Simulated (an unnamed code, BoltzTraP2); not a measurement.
# Lu2PN (invented, CuAu-ordered zincblende type): deformation potentials from strained cells

What does a small strain do to the gap and valleys of Lu2PN (invented, CuAu-ordered zincblende type)? The cell was relaxed beforehand at this level; its volume lies 31.1 % under that of the starting entry.

Main program and level: unnamed code; DFT PBE, scalar-relativistic, plane waves, PAW.

## Step 1: Starting point

The structure is tetragonal, space group P-4m2 (No. 115). The conventional cell has a = 3.989 Å, b = 3.989 Å, c = 5.549 Å, α = 90.00°, β = 90.00°, γ = 90.00°. Nearest to N lie 4 Lu at 2.27 Å. P has 4 Lu at 2.61 Å nearest. Nearest to Lu lie 2 N at 2.27 Å and 2 P at 2.61 Å. Farther neighbours and most contacts between anions are not listed.

Structure file:

```cif
data_structure
_symmetry_space_group_name_H-M 'P 1'
_symmetry_Int_Tables_number 1
_cell_length_a 3.9885
_cell_length_b 3.9885
_cell_length_c 5.5493
_cell_angle_alpha 90.000
_cell_angle_beta 90.000
_cell_angle_gamma 90.000
_cell_volume 88.28
loop_
_atom_site_label
_atom_site_type_symbol
_atom_site_fract_x
_atom_site_fract_y
_atom_site_fract_z
_atom_site_occupancy
N1 N 0.00000 0.00000 0.00000 1
P2 P 0.50000 0.50000 0.50000 1
Lu3 Lu 0.00000 0.50000 0.19528 1
Lu4 Lu 0.50000 0.00000 0.80472 1
```

## Step 2: Tighter thresholds

The runs that follow take small differences, which need a base closer to rest than an ordinary relaxation gives.

Contents of input.yaml:

```yaml
crystal:
  lattice:
    - [3.988516719, 0.0, 0.0]
    - [0.0, 3.988516719, 0.0]
    - [0.0, 0.0, 5.5492721421]
  atoms:
    - { symbol: "N", position: [0.0, 0.0, 0.0] }
    - { symbol: P, position: [0.5, 0.5, 0.5] }
    - { symbol: Lu, position: [0.0, 0.5, 0.1952788723] }
    - { symbol: Lu, position: [0.5, 0.0, 0.8047211277] }
kpoints:
  mp_grid: { grid: [10, 10, 6] }
hamiltonian:
  xc: pbe
scf:
  occupations: { method: fixed }
output:
  forces: true
  stress: true
  eigenvalues: true
relax:
  adjacent_minimum: "off"
  f_tol: 0.001
  max_steps: 60
  cell: { stress_tol: 0.01 }
```

Launch:

```console
$ dft run input.yaml --threads 2 --pin off --max-ram 5120MiB --backend cpu --events-out ev --progress --plain --runs-dir out
```

Numbers of over 12 decimals in the logs are rounded to 6 here.

Log:

```text
Engine: dft, aarch64-unknown-linux-gnu
Pseudopotentials: kind: paw
Pseudopotential: N, paw, valence charge 5, recommended cutoff 420 eV (normal), N.paw
Pseudopotential: P, paw, valence charge 5, recommended cutoff 420 eV (normal), P.paw
Pseudopotential: Lu, paw, valence charge 25, recommended cutoff 420 eV (normal), Lu.paw
Functional definition: PBE
  parameter kappa = 0.804
[...]
F+E_penalty+E_count = -30609.26433467 eV   max|allowed force component| = 7.937e-5 eV/Å   (the final SCF, on the basis selected at the relaxed cell)
  cell:  # Å, volume = 88.2704 Å³
    - [3.991100, 0, 0]
    - [0, 3.991100, 0.0]
    - [0, 0.0, 5.541531]
  atoms:
    - { symbol: N, position: [0, 0, 0] }
    - { symbol: P, position: [0.500000, 0.500000, 0.500000] }
    - { symbol: Lu, position: [0, 0.500000, 0.195122] }
    - { symbol: Lu, position: [0.500000, 0, 0.804878] }
[key lines of the parts left out:]
SCF converged after 8 iterations
Free energy (F): -30609.264335 eV
Fermi energy:    9.773144 eV
P = ⅓ Tr σ = -0.0007 GPa (-0.007 kbar)
```

It took 1.8 min on 2 threads of Arm Neoverse V2, shared host; peak memory 0.48 GiB.

Relaxation path:

| step | energy less that of the first step (eV) | largest force component (eV/Å) | pressure (GPa) | volume (Å³) |
| --- | --- | --- | --- | --- |
| 1 | 0.0000 | 0.0005 | 0.00 | 88.28 |
| 2 | 0.0000 | 0.0006 | 0.00 | 88.27 |
| 3 | 0.0000 | 0.0014 | 0.00 | 88.27 |
| 4 | 0.0000 | 0.0014 | 0.00 | 88.27 |
| 5 | 0.0000 | 0.0001 | 0.00 | 88.27 |
| 6* | 0.0000 | 0.0001 | 0.00 | 88.27 |

Relaxation steps marked * repeat the geometry before them on a plane-wave basis chosen anew for their cell, so energy and pressure can jump there.

Forces are held to the 8 operations that the run works with; a distortion that breaks them can't arise in this run.

| conventional cell, symmetrised | before | after | change |
| --- | --- | --- | --- |
| a (Å) | 3.989 | 3.991 | +0.1 % |
| b (Å) | 3.989 | 3.991 | +0.1 % |
| c (Å) | 5.549 | 5.542 | -0.1 % |
| volume (Å³/atom) | 22.07 | 22.07 | -0.0 % |

Final coordinates:

```cif
data_structure
_symmetry_space_group_name_H-M 'P 1'
_symmetry_Int_Tables_number 1
_cell_length_a 3.9911
_cell_length_b 3.9911
_cell_length_c 5.5415
_cell_angle_alpha 90.000
_cell_angle_beta 90.000
_cell_angle_gamma 90.000
_cell_volume 88.27
loop_
_atom_site_label
_atom_site_type_symbol
_atom_site_fract_x
_atom_site_fract_y
_atom_site_fract_z
_atom_site_occupancy
N1 N 0.00000 0.00000 0.00000 1
P2 P 0.50000 0.50000 0.50000 1
Lu3 Lu 0.00000 0.50000 0.19512 1
Lu4 Lu 0.50000 0.00000 0.80488 1
```

Numbers from this step:

* free energy: -30609.2643 eV
* pressure: -7.05e-4 GPa
* energy per atom: -7652.3161 eV
* volume per atom: 22.07 Å³
* VBM k: 0, -0.5, 0
* CBM k: 0, 0, 0
* gap on the ground-state mesh: 0.3682 eV
* direct gap on the ground-state mesh: 0.4045 eV

## Step 3: Effective masses

The curvature is taken from levels at small steps around each extremum, in 13 directions and at two step lengths.

Contents of input.yaml:

```yaml
crystal:
  lattice:
    - [3.9910995281, 0.0, 0.0]
    - [0.0, 3.9910995281, 0.0]
    - [0.0, 0.0, 5.5415306974]
  atoms:
    - { symbol: "N", position: [0.0, 0.0, 0.0] }
    - { symbol: P, position: [0.5, 0.5, 0.5] }
    - { symbol: Lu, position: [0.0, 0.5, 0.1951219788] }
    - { symbol: Lu, position: [0.5, 0.0, 0.8048780212] }
kpoints:
  mp_grid: { grid: [10, 10, 6] }
hamiltonian:
  xc: pbe
scf:
  occupations: { method: gaussian, width: 0.01 }
  n_extra_bands: 10
output:
  eigenvalues: true
  eigenstates:
    kpoints:
      - [0.0, 0.0, 0.0]
      - [0.005081626, 0.0, 0.0]
      - [0.0, 0.005081626, 0.0]
      - [0.0, 0.0, 0.007055696]
      - [0.003593252, 0.003593252, 0.0]
      - [0.003593252, -0.003593252, 0.0]
      - [0.003593252, 0.0, 0.004989131]
      - [0.003593252, 0.0, -0.004989131]
      [... 151 more points cut here ...]
checkpoint:
  read: start.run
  write: ck
  compress: false
  write_wavefunctions: false
  write_every: 100000
```

Log:

```text
Warning: checkpoint.read: basis.xc_grid differs: saved 2, current 1 (points along each axis for each point of the dense box; where the key is left out runs that use forces, runs that use the stress, dielectric runs by a finite field, finite-displacement phonons, runs of phonons.displacement_patterns under a GGA or a meta-GGA, phonons by method: dfpt, dielectric runs by the response, runs on support functions, runs on [...]
[...]
--- Band table (eV; the first three rows and the last of 84) ---
  k-point 0: bands = [... 26 lower, 8.1727, 8.3910, 9.7368, 9.7368, 10.1413, 12.8305, 13.4472, 13.9312, ... 6 higher]
  k-point 1: bands = [... 26 lower, 8.1941, 8.1941, 9.6614, 9.6614, 10.6121, 13.0344, 13.7467, 14.0001, ... 6 higher]
  k-point 2: bands = [... 26 lower, 8.2425, 8.2425, 9.5115, 9.5115, 11.2975, 13.5263, 14.1702, 14.2555, ... 6 higher]
  k-point 83: bands = [... 26 lower, 8.3276, 8.3276, 9.0729, 9.4155, 10.8426, 12.1350, 12.9854, 12.9854, ... 6 higher]
[key lines of the parts left out:]
SCF converged after 3 iterations
Free energy (F): -30609.264337 eV
Fermi energy:    9.957334 eV
```

Elapsed: 41 s, on 2 threads; peak memory 0.52 GiB; 81 s of CPU time.

This step gave:

```
gap                             : 0.3682 eV
least direct gap at the extrema : 0.4045 eV
```

Principal masses from central differences at 0.008 and 0.03 1/Å; none where several bands meet, where no mass tensor could be fitted or where the gap at the point is too small for a parabola. Band extrema:

| band | point | k1 | k2 | k3 | valleys in the zone | degeneracy | E - E_VBM (eV) | direct gap there (eV) | m1 (m_e) | m2 (m_e) | m3 (m_e) | DOS mass of one valley (m_e) | conductivity mass (m_e) | non-parabolicity (1/eV) |
| --- | --- | --- | --- | --- | --- | --- | --- | --- | --- | --- | --- | --- | --- | --- |
| conduction | Γ | 0 | 0 | 0 | 1 | 1 | 0.3682 | 0.4045 | 0.213 | 0.73 | 0.73 | 0.485 | 0.404 | - |
| valence | X | 0 | -0.5 | 0 | 2 | 1 | 0 | 2.285 | 1.05 | 1.05 | 7.8 | 2.05 | 1.48 | - |
| valence | Γ | 0 | 0 | 0 | 1 | 2 | -0.0363 | 0.4045 | - | - | - | - | - | - |

The refined gap is 0.368 eV, within a few meV of the value on the ground-state mesh. Spin–orbit coupling is left out, and with these heavy atoms it can move the edges and change the masses.

## Step 4: Strained cell: uniform, +0.5 %

Uniform scaling of the cell gives the volume potentials and the stiffness against it.

The cell differs from the one that the last finished run ended in (a 3.991 → 4.011 Å, b 3.991 → 4.011 Å, c 5.542 → 5.569 Å).

Contents of input.yaml:

```yaml
crystal:
  lattice:
    - [4.0110550257, 0.0, 0.0]
    - [0.0, 4.0110550257, 0.0]
    - [0.0, 0.0, 5.5692383508]
  atoms:
    - { symbol: "N", position: [0.0, 0.0, 0.0] }
    - { symbol: P, position: [0.5, 0.5, 0.5] }
    - { symbol: Lu, position: [0.0, 0.5, 0.1951219788] }
    - { symbol: Lu, position: [0.5, 0.0, 0.8048780212] }
kpoints:
  mp_grid: { grid: [8, 8, 6] }
hamiltonian:
  xc: pbe
scf:
  occupations: { method: gaussian, width: 0.01 }
  n_extra_bands: 7
output:
  forces: true
  stress: true
  eigenvalues: true
  eigenstates: { kpoints: [[0.0, 0.0, 0.0], [0.0, 0.5, 0.0], [0.5, 0.0, 0.0]] }
  write_potential: true
  volumetric_format: npy
relax:
  adjacent_minimum: "off"
  f_tol: 0.002
  max_steps: 30
```

Log:

```text
[...]
k-point 59: bands = [... 26 lower, 8.1439, 8.1439, 8.8702, 9.2225, 10.6513, 11.9486, 12.7770, 12.7770, ... 3 higher]
--- Relaxed structure (3 steps of the walk, 2 accepted, 0 SCFs on fresh bases) ---
  F+E_penalty+E_count = -30609.25903004 eV   max|allowed force component| = 1.213e-4 eV/Å
  atoms:
    - { symbol: N, position: [0, 0.0, 0] }
    - { symbol: P, position: [0.5, 0.5, 0.500000] }
    - { symbol: Lu, position: [0, 0.5, 0.195277] }
    - { symbol: Lu, position: [0.5, 0.0, 0.804723] }
[key lines of the parts left out:]
SCF converged after 6 iterations
Free energy (F): -30609.259030 eV
Fermi energy:    9.760530 eV
P = ⅓ Tr σ = -1.2356 GPa (-12.356 kbar)
```

Run time: 47 s. Hardware: 2 threads; peak memory 0.44 GiB.

Hardly anything moved in the relaxation; the energy changed by under 0.2 meV an atom.

From the run's Fermi level; bands 1 to 30 are filled. Levels at the listed points:

| k1 | k2 | k3 | band 28 (eV) | band 29 (eV) | band 30 (eV) | band 31 (eV) | band 32 (eV) | band 33 (eV) |
| --- | --- | --- | --- | --- | --- | --- | --- | --- |
| 0 | 0 | 0 | -1.538 | -0.2242 | -0.2242 | 0.1827 | 2.831 | 3.458 |
| 0 | 0.5 | 0 | -1.763 | -1.486 | -0.1829 | 2.084 | 2.652 | 3.707 |
| 0.5 | 0 | 0 | -1.763 | -1.486 | -0.1829 | 2.084 | 2.652 | 3.707 |

The pressure is -1.24 GPa.

## Step 5: Strained cell: uniform, -0.5 %

The opposite sign, so that central differences cancel the even orders.

The cell differs from the one that the last finished run ended in (a 4.011 → 3.971 Å, b 4.011 → 3.971 Å, c 5.569 → 5.514 Å).

Changes to input.yaml since step 4:

```diff
@@ -2,5 +2,5 @@
   lattice:
-    - [4.0110550257, 0.0, 0.0]
-    - [0.0, 4.0110550257, 0.0]
-    - [0.0, 0.0, 5.5692383508]
+    - [3.9711440305, 0.0, 0.0]
+    - [0.0, 3.9711440305, 0.0]
+    - [0.0, 0.0, 5.5138230439]
   atoms:
```

Log:

```text
[...]
Crystal: 4 atoms, lattice volume = 86.953 Å³
Basis set: ecut = 420 eV, 1715 PW (Γ), exchange–correlation on 54×54×80 points (8 copies of the dense FFT grid, shifted against one another)
Bands: 37, of which v1, the nominal top of the filled ones, is band 30 counted from 1 (29 counted from 0)
Symmetry: 8 space group operations
[...]
k-point 59: bands = [... 26 lower, 8.5159, 8.5159, 9.2805, 9.6130, 11.0378, 12.3242, 13.1975, 13.1975, ... 3 higher]
--- Relaxed structure (4 steps of the walk, 4 accepted, 0 SCFs on fresh bases) ---
  F+E_penalty+E_count = -30609.25886146 eV   max|allowed force component| = 2.307e-5 eV/Å
  atoms:
    - { symbol: N, position: [0, 0.0, 0.0] }
    - { symbol: P, position: [0.5, 0.5, 0.5] }
    - { symbol: Lu, position: [0, 0.5, 0.194987] }
    - { symbol: Lu, position: [0.5, 0.0, 0.805013] }
[key lines of the parts left out:]
SCF converged after 2 iterations
Free energy (F): -30609.258861 eV
Fermi energy:    10.157912 eV
P = ⅓ Tr σ = 1.3135 GPa (13.135 kbar)
```

Run time: 51 s. Hardware: 2 threads; peak memory 0.45 GiB.

No atom moved by 0.005 Å in the relaxation.

From the run's Fermi level; bands 1 to 30 are filled. Levels at the listed points:

| k1 | k2 | k3 | band 28 (eV) | band 29 (eV) | band 30 (eV) | band 31 (eV) | band 32 (eV) | band 33 (eV) |
| --- | --- | --- | --- | --- | --- | --- | --- | --- |
| 0 | 0 | 0 | -1.595 | -0.2161 | -0.2161 | 0.1851 | 2.917 | 3.522 |
| 0 | 0.5 | 0 | -1.806 | -1.525 | -0.1853 | 2.119 | 2.654 | 3.747 |
| 0.5 | 0 | 0 | -1.806 | -1.525 | -0.1853 | 2.119 | 2.654 | 3.747 |

The pressure is 1.31 GPa.

## Step 6: Strained cell: along x, +0.5 %

A stretch along x gives the potentials and stresses for that axis.

The cell differs from the one that the last finished run ended in (a 3.971 → 4.011 Å, b 3.971 → 3.991 Å, c 5.514 → 5.542 Å).

Changes to input.yaml since step 5:

```diff
@@ -2,5 +2,5 @@
   lattice:
-    - [3.9711440305, 0.0, 0.0]
-    - [0.0, 3.9711440305, 0.0]
-    - [0.0, 0.0, 5.5138230439]
+    - [4.0110550257, 0.0, 0.0]
+    - [0.0, 3.9910995281, 0.0]
+    - [0.0, 0.0, 5.5415306974]
   atoms:
```

Log:

```text
[...]
Crystal: 4 atoms, lattice volume = 88.712 Å³
Basis set: ecut = 420 eV, 1739 PW (Γ), exchange–correlation on 54×54×80 points (8 copies of the dense FFT grid, shifted against one another)
Bands: 37, of which v1, the nominal top of the filled ones, is band 30 counted from 1 (29 counted from 0)
Symmetry: 4 space group operations
[...]
k-point 99: bands = [... 26 lower, 8.2594, 8.2735, 9.0034, 9.3500, 10.7819, 12.0825, 12.8999, 12.9185, ... 3 higher]
--- Relaxed structure (4 steps of the walk, 4 accepted, 0 SCFs on fresh bases) ---
  F+E_penalty+E_count = -30609.26339456 eV   max|allowed force component| = 2.721e-4 eV/Å
  atoms:
    - { symbol: N, position: [0.0, 0.0, -0.000354862] }
    - { symbol: P, position: [0.5, 0.5, 0.499489] }
    - { symbol: Lu, position: [0.0, 0.5, 0.195422] }
    - { symbol: Lu, position: [0.5, 0.0, 0.805444] }
[key lines of the parts left out:]
SCF converged after 5 iterations
Free energy (F): -30609.263395 eV
Fermi energy:    9.896963 eV
P = ⅓ Tr σ = -0.4300 GPa (-4.300 kbar)
```

Elapsed: 1.7 min, on 2 threads; peak memory 0.52 GiB.

Hardly anything moved in the relaxation; the energy changed by under 0.2 meV an atom.

From the run's Fermi level; bands 1 to 30 are filled. Levels at the listed points:

| k1 | k2 | k3 | band 28 (eV) | band 29 (eV) | band 30 (eV) | band 31 (eV) | band 32 (eV) | band 33 (eV) |
| --- | --- | --- | --- | --- | --- | --- | --- | --- |
| 0 | 0 | 0 | -1.558 | -0.2526 | -0.217 | 0.183 | 2.85 | 3.474 |
| 0 | 0.5 | 0 | -1.784 | -1.488 | -0.2101 | 2.106 | 2.624 | 3.727 |
| 0.5 | 0 | 0 | -1.782 | -1.505 | -0.183 | 2.065 | 2.658 | 3.696 |

## Step 7: Strained cell: along x, -0.5 %

The same strain reversed: the difference of the two runs gives the linear term.

The cell differs from the one that the last finished run ended in (a 4.011 → 3.971 Å).

Changes to input.yaml since step 6:

```diff
@@ -2,3 +2,3 @@
   lattice:
-    - [4.0110550257, 0.0, 0.0]
+    - [3.9711440305, 0.0, 0.0]
     - [0.0, 3.9910995281, 0.0]
```

Log:

```text
[...]
Crystal: 4 atoms, lattice volume = 87.829 Å³
Basis set: ecut = 420 eV, 1719 PW (Γ), exchange–correlation on 54×54×80 points (8 copies of the dense FFT grid, shifted against one another)
Bands: 37, of which v1, the nominal top of the filled ones, is band 30 counted from 1 (29 counted from 0)
Symmetry: 4 space group operations
[...]
k-point 99: bands = [... 26 lower, 8.3823, 8.3969, 9.1433, 9.4819, 10.9043, 12.1875, 13.0517, 13.0724, ... 3 higher]
--- Relaxed structure (4 steps of the walk, 4 accepted, 0 SCFs on fresh bases) ---
  F+E_penalty+E_count = -30609.26336338 eV   max|allowed force component| = 8.348e-5 eV/Å
  atoms:
    - { symbol: N, position: [0.0, 0.0, 0.000371644] }
    - { symbol: P, position: [0.5, 0.5, 0.500512] }
    - { symbol: Lu, position: [0.0, 0.5, 0.194831] }
    - { symbol: Lu, position: [0.5, 0.0, 0.804286] }
[key lines of the parts left out:]
SCF converged after 5 iterations
Free energy (F): -30609.263363 eV
Fermi energy:    10.032182 eV
P = ⅓ Tr σ = 0.4378 GPa (4.378 kbar)
```

Wall time 1.7 min (2 threads); peak memory 0.53 GiB.

Hardly anything moved in the relaxation; the energy changed by under 0.2 meV an atom.

From the run's Fermi level; bands 1 to 30 are filled. Levels at the listed points:

| k1 | k2 | k3 | band 28 (eV) | band 29 (eV) | band 30 (eV) | band 31 (eV) | band 32 (eV) | band 33 (eV) |
| --- | --- | --- | --- | --- | --- | --- | --- | --- |
| 0 | 0 | 0 | -1.588 | -0.2376 | -0.2014 | 0.1712 | 2.883 | 3.492 |
| 0 | 0.5 | 0 | -1.799 | -1.536 | -0.1712 | 2.083 | 2.669 | 3.712 |
| 0.5 | 0 | 0 | -1.801 | -1.52 | -0.199 | 2.125 | 2.635 | 3.745 |

## Step 8: Strained cell: along z, +0.5 %

A stretch along z gives the potentials and stresses for that axis.

The cell differs from the one that the last finished run ended in (a 3.971 → 3.991 Å, c 5.542 → 5.569 Å).

Changes to input.yaml since step 7:

```diff
@@ -2,5 +2,5 @@
   lattice:
-    - [3.9711440305, 0.0, 0.0]
+    - [3.9910995281, 0.0, 0.0]
     - [0.0, 3.9910995281, 0.0]
-    - [0.0, 0.0, 5.5415306974]
+    - [0.0, 0.0, 5.5692383508]
   atoms:
```

Log:

```text
[...]
Crystal: 4 atoms, lattice volume = 88.712 Å³
Basis set: ecut = 420 eV, 1723 PW (Γ), exchange–correlation on 54×54×80 points (8 copies of the dense FFT grid, shifted against one another)
Bands: 37, of which v1, the nominal top of the filled ones, is band 30 counted from 1 (29 counted from 0)
Symmetry: 8 space group operations
[...]
k-point 59: bands = [... 26 lower, 8.2654, 8.2654, 9.0080, 9.3522, 10.7724, 12.0530, 12.9282, 12.9282, ... 3 higher]
--- Relaxed structure (4 steps of the walk, 4 accepted, 0 SCFs on fresh bases) ---
  F+E_penalty+E_count = -30609.26362519 eV   max|allowed force component| = 1.505e-4 eV/Å
  atoms:
    - { symbol: N, position: [0, 0.0, 0.0] }
    - { symbol: P, position: [0.5, 0.5, 0.5] }
    - { symbol: Lu, position: [0, 0.5, 0.195551] }
    - { symbol: Lu, position: [0.5, 0.0, 0.804449] }
[key lines of the parts left out:]
SCF converged after 3 iterations
Free energy (F): -30609.263625 eV
Fermi energy:    9.894218 eV
P = ⅓ Tr σ = -0.4031 GPa (-4.031 kbar)
```

Wall time 57 s (2 threads); peak memory 0.45 GiB.

[end of part 1 of 2]

[Launcher and loader lines and one remark on files are left out of these logs.]

[Logs are printed without paths, hosts, clocks, repeated set-up lines and the standing remarks that a program may print on its own settings, such as how far it seeks lower states.]

[Hosts, paths, dates, database ids (printed as entryN), source tags and the programs' standing remarks are cut or masked in the printed files.]
